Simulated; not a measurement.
# Amorphous Si2O: valence band and core levels

Aim: make a small model of amorphous Si2O and see how disorder spreads its core levels and valence spectrum.

Method: DFT, PBE, plane-wave PAW, scalar-relativistic; PAW set soft_1.

### Step 1. Set-up

The cell holds 36 atoms: 24 Si and 12 O. Its edges and angles: a = 8.679 Å, b = 8.679 Å, c = 8.679 Å, α = 90.0°, β = 90.0°, γ = 90.0°. How the cell was made: glass; density 2.2 g/cm³; hottest run set to 3200 K; random start, relaxed, three short dynamics runs, relaxed.

### Step 2. Relaxing the atoms

Random starting positions are first pushed apart, with loose settings.

Contents of input.yaml:

```yaml
crystal:
  lattice:
    - [8.6787297957, 0.0, 0.0]
    - [0.0, 8.6787297957, 0.0]
    - [0.0, 0.0, 8.6787297957]
  atoms:
    - { symbol: Si, position: [0.8050029237, 0.8079407897, 0.515325561] }
    - { symbol: Si, position: [0.2858013801, 0.0539307024, 0.3833688808] }
    - { symbol: Si, position: [0.4084732054, 0.0452751939, 0.0487577107] }
    - { symbol: Si, position: [0.9991761151, 0.6523691116, 0.2345102017] }
    - { symbol: Si, position: [0.8442310376, 0.3924046643, 0.4930230187] }
    - { symbol: Si, position: [0.6766893518, 0.060802713, 0.5555961169] }
    - { symbol: Si, position: [0.679181533, 0.8700885023, 0.2273185252] }
    - { symbol: Si, position: [0.8954482394, 0.872195468, 0.0185172177] }
    - { symbol: Si, position: [0.806215331, 0.3164520874, 0.1490385835] }
    - { symbol: Si, position: [0.6985119903, 0.4485441008, 0.798939491] }
    - { symbol: Si, position: [0.2355164573, 0.3197846543, 0.7998795261] }
    - { symbol: Si, position: [0.5070681389, 0.5063850014, 0.2361941284] }
    - { symbol: Si, position: [0.2401353283, 0.74142167, 0.6743897149] }
    - { symbol: Si, position: [0.9410009752, 0.991676717, 0.7236762547] }
    - { symbol: Si, position: [0.6314361061, 0.9349610942, 0.9236765848] }
    - { symbol: Si, position: [0.0572585967, 0.0027452064, 0.1951595216] }
    - { symbol: Si, position: [0.3495038077, 0.3664047989, 0.4167417331] }
    - { symbol: Si, position: [0.5051052531, 0.7253440317, 0.5349930147] }
    - { symbol: Si, position: [0.1934160479, 0.3238453817, 0.0927791686] }
    - { symbol: Si, position: [0.4176536525, 0.6015702312, 0.9810306174] }
    - { symbol: Si, position: [0.1028009559, 0.5689431461, 0.9890313348] }
    - { symbol: Si, position: [0.0112100702, 0.5870821841, 0.6105690013] }
    - { symbol: Si, position: [0.3944440279, 0.1017103965, 0.6688234275] }
    - { symbol: Si, position: [0.277020663, 0.7838186782, 0.1352783247] }
    - { symbol: O, position: [0.5338359102, 0.4042905741, 0.9127042194] }
    - { symbol: O, position: [0.6546476154, 0.5628246554, 0.1464601836] }
    - { symbol: O, position: [0.0817492261, 0.4219103686, 0.3699464875] }
    - { symbol: O, position: [0.2400452456, 0.960688511, 0.9242737288] }
    - { symbol: O, position: [0.001586257, 0.2863125585, 0.4350967385] }
    - { symbol: O, position: [0.2135819575, 0.1730679125, 0.5542192521] }
    - { symbol: O, position: [0.7846159898, 0.5662361753, 0.5677523783] }
    - { symbol: O, position: [0.5951642969, 0.8088890906, 0.7803666876] }
    - { symbol: O, position: [0.837887611, 0.5404815038, 0.3201530211] }
    - { symbol: O, position: [0.6867470543, 0.207285492, 0.3385404809] }
    - { symbol: O, position: [0.749893713, 0.5774792272, 0.9124790592] }
    - { symbol: O, position: [0.0704295543, 0.9839491522, 0.4935537527] }
kpoints:
  mp_grid: { grid: [1, 1, 1] }
scf:
  occupations: { method: fermi_dirac, width: 0.1 }
  n_extra_bands: 24
hamiltonian:
  xc: pbe
  pseudopotentials: { kind: paw, paw: { folder: soft_1 } }
output:
  forces: true
basis:
  ecutwfc: 320
relax:
  f_tol: 0.2
  max_steps: 25
```

Started as:

```sh
dft run input.yaml --threads 8 --pin off --max-ram 23552MiB --backend cpu --events-out ev --progress --plain --runs-dir out
```

Numbers of over 12 decimals in the logs are rounded to 6 here.

The program printed:

```text
Warning: basis.ecutwfc = 320 eV is below the records' recommended 420 eV, and the density's cutoff is lower with it unless basis.ecutrho_ratio is high enough to keep the records' density cutoff: compare with a run at a higher cutoff
scf.n_extra_bands = 24 over 84 filled bands (N_el = 168.0): the run solves 108 bands
Engine: dft, aarch64-unknown-linux-gnu
Pseudopotentials: kind: paw
Pseudopotential: Si, paw, valence charge 4, recommended cutoff 420 eV (normal), soft_1/Si.paw
Pseudopotential: O, paw, valence charge 6, recommended cutoff 420 eV (normal), soft_1/O.paw
Functional definition: PBE
  parameter kappa = 0.804
  parameter beta = 0.066725
  exchange = pbe_x(kappa = kappa, mu = beta*pi^2/3)
  correlation = pbe_c(beta = beta)
Crystal: 36 atoms, lattice volume = 653.685 Å³
Basis set: ecut = 320 eV, 8409 PW (Γ), exchange–correlation on 108×108×108 points (8 copies of the dense FFT grid, shifted against one another)
Bands: 108, of which v1, the nominal top of the filled ones, is band 84 counted from 1 (83 counted from 0)
Symmetry: 1 space group operations
Space group: P1 (ITA 1), of the structure as read, at distance tolerance 8.7e-5 Å
k-points: 1
Non-local potential: Si, projectors of the file, l = 0: 2, l = 1: 2, l = 2: 1
Non-local potential: O, projectors of the file, l = 0: 2, l = 1: 2, l = 2: 1
PAW form: soft (Blöchl's): semilocal exchange-correlation on the pseudo side does not see the compensation charge
PAW one-centre angular grid: Si, 110 points (default); XC on 64 Gauss nodes
PAW one-centre angular grid: O, 110 points (default); XC on 64 Gauss nodes
Initial density: superposition of atomic densities (chi_scale 0.1, normalization cell, long waves 32 % of neutral atoms (reshape's long-wave potential 1.32 eV rms, cloud 1.77 Å wide))
Initial wavefunctions: pseudopotential atomic-orbital guess
Functional: x = pbe(κ = 0.804, μ = 0.219515), c = pbe(β = 0.066725)
SCF iter   1: F=—  HF=-22053.824282 eV  |F-HF|=—  |Δ(HF+E_count)|=         —  Δρ=1.21e-1  dr2=3.12e2  ethr=3.10e-3  ⟨swp⟩=10.0  Hψ=617  notcnv=0
preconditioner: auto → Kerker (q_TF=auto, 2.175 Å⁻¹)  [metal: Δε(μ)=0.085 eV  Ē_g=7.411 eV  σ=0.100 eV  W_gap=0.20  n_scr=122 (ndim 8)  ℏωp=18.7 eV  f_vac=0.000  D(μ)=18.36/eV (n_scr^D=122)]
SCF iter   2: F=—  HF=-22034.184263 eV  |F-HF|=—  |Δ(HF+E_count)|=    1.96e1  Δρ=4.79e-2  dr2=7.00e1  ethr=3.10e-3  ⟨swp⟩=5.0  Hψ=275  notcnv=0
SCF iter   3: F=—  HF=-22027.557073 eV  |F-HF|=—  |Δ(HF+E_count)|=    6.63e0  Δρ=1.89e-2  dr2=8.08e0  ethr=3.10e-3  ⟨swp⟩=5.0  Hψ=371  notcnv=0
SCF iter   4: F=—  HF=-22026.366574 eV  |F-HF|=—  |Δ(HF+E_count)|=    1.19e0  Δρ=8.73e-3  dr2=8.54e-1  ethr=3.10e-3  ⟨swp⟩=6.0  Hψ=339  notcnv=0
SCF iter   5: F=—  HF=-22026.278378 eV  |F-HF|=—  |Δ(HF+E_count)|=   8.82e-2  Δρ=3.07e-3  dr2=2.23e-1  ethr=5.08e-4  ⟨swp⟩=5.0  Hψ=141  notcnv=0
[...]
relax step   2: F+E_penalty+E_count = -22032.04853313 eV  Δ(F+E_penalty+E_count) = -5.793e0 eV  max|allowed force component| = 2.666e0 eV/Å  Δτ_max = 0.1948 Å  (6 SCF iters, dr2 threshold 1.00e-4 eV, accepted)
relax step   5: F+E_penalty+E_count = -22044.02816077 eV  Δ(F+E_penalty+E_count) = -3.295e0 eV  max|allowed force component| = 2.766e0 eV/Å  Δτ_max = 0.1952 Å  (8 SCF iters, dr2 threshold 1.00e-4 eV, accepted)
relax step  10: F+E_penalty+E_count = -22054.85850754 eV  Δ(F+E_penalty+E_count) = -1.172e0 eV  max|allowed force component| = 1.028e0 eV/Å  Δτ_max = 0.1950 Å  (6 SCF iters, dr2 threshold 1.00e-4 eV, accepted)
relax step  15: F+E_penalty+E_count = -22061.25020125 eV  Δ(F+E_penalty+E_count) = -1.369e0 eV  max|allowed force component| = 1.543e0 eV/Å  Δτ_max = 0.1932 Å  (6 SCF iters, dr2 threshold 1.00e-4 eV, accepted)
relax step  20: F+E_penalty+E_count = -22064.79369403 eV  Δ(F+E_penalty+E_count) = -3.213e-1 eV  max|allowed force component| = 5.354e-1 eV/Å  Δτ_max = 0.1971 Å  (7 SCF iters, dr2 threshold 1.00e-4 eV, accepted)
relax step  25: F+E_penalty+E_count = -22065.96493850 eV  Δ(F+E_penalty+E_count) = -2.572e-1 eV  max|allowed force component| = 3.704e-1 eV/Å  Δτ_max = 0.1951 Å  (11 SCF iters, accepted)
Step failed. What follows is not a result of the run: it is the report of the last solve that finished, which converged after 11 SCF iterations.
Free energy (F): -22065.964938 eV
Harris-Foulkes:  -22065.964939 eV  (|F-HF|=2.32e-8)
Internal energy: -22065.721049 eV  (E = F + TS)
E sigma→0 (E₀):  -22065.842994 eV
Entropy (-TS):   -0.243890 eV (-6.775 meV/atom)
Fermi energy:    5.135954 eV
--- Per-component energies (eV) ---
  E_band       = -422.575559
  E_kinetic    = 3026.241871
  E_local      = -8302.673069  (includes V_loc(G=0)·N_el)
  E_nonlocal   = 1139.845822
  E_hartree    = 3249.375899
  E_xc         = -2210.107415
  E_vxc        = -2235.979860  (∫ρ·V_xc dr)
  E_paw        = -14219.254150  (= ΣΔE_a)
  E_vpaw       = -548.790655  (= ΣTr[D̂ρ^β])
  E_aug_tail   = 0.029649  (compensation charges beyond the density's cutoff)
  E_ewald      = -4749.179656
  E_smearing   = -0.243890  (= −TS)
  E_closure    = -0.000000  (closes the sum)
  Σ components = -22065.964938   (vs F -22065.964938, Δ=0.00e0)
--- Forces (eV/Å), atoms counted from 1 ---
  atom   1  Si     0.03040114     0.07612906     0.03057165
  atom   2  Si     0.22295819     0.10991092     0.14341565
  atom   3  Si     0.06672726    -0.01636273    -0.01993441
  atom   4  Si    -0.02476579     0.14711831    -0.14117599
  atom   5  Si     0.00438352    -0.14230543    -0.04186114
  atom   6  Si    -0.05345857     0.02432771     0.08399087
  atom   7  Si    -0.01984080    -0.03106306    -0.08457471
  atom   8  Si     0.03798725    -0.10479242     0.13904966
[...]
atom  33  O      0.21342467     0.04587289     0.23084465
  atom  34  O      0.09319345     0.16886434     0.00842682
  atom  35  O      0.01934136    -0.09760974     0.12046734
  atom  36  O     -0.37039782    -0.17492446     0.15242017
  max |Σ_I F_I| component: 1.21e-4 eV/Å
End of that report.
Error: geometry relaxation did not converge after 25 steps: max|allowed force component| = 3.70e-1 eV/Å (threshold 2.0e-1). Raise `relax.max_steps` over both its present limit and 25, loosen `relax.f_tol`, or start from a geometry closer to equilibrium. Where this run's directory can be resumed (`checkpoint.write`), a resume goes on for up to `relax.max_steps` more
```

The job ended after 24 s (8 threads of Arm Neoverse V2, shared host; peak memory 0.65 GiB).

The run stopped before the relaxation met all its tests.

The program's message: “Error: geometry relaxation did not converge after 25 steps: max|allowed force component| = 3.70e-1 eV/Å (threshold 2.0e-1). Raise `relax.max_steps` over both its present limit and 25, loosen `relax.f_ …”

(Part 1 of 8 ends here.)

[Logs are printed without paths, hosts, clocks, repeated set-up lines and the standing remarks that a program may print on its own settings, such as how far it seeks lower states.]

[Hosts, paths, dates, database ids (printed as entryN), source tags and the programs' standing remarks are cut or masked in the printed files.]

[Maps of the electrostatic potential energy from the program leave out the sawtooth potential of an applied field or a dipole correction, so their vacuum need not be flat; work functions include it.]
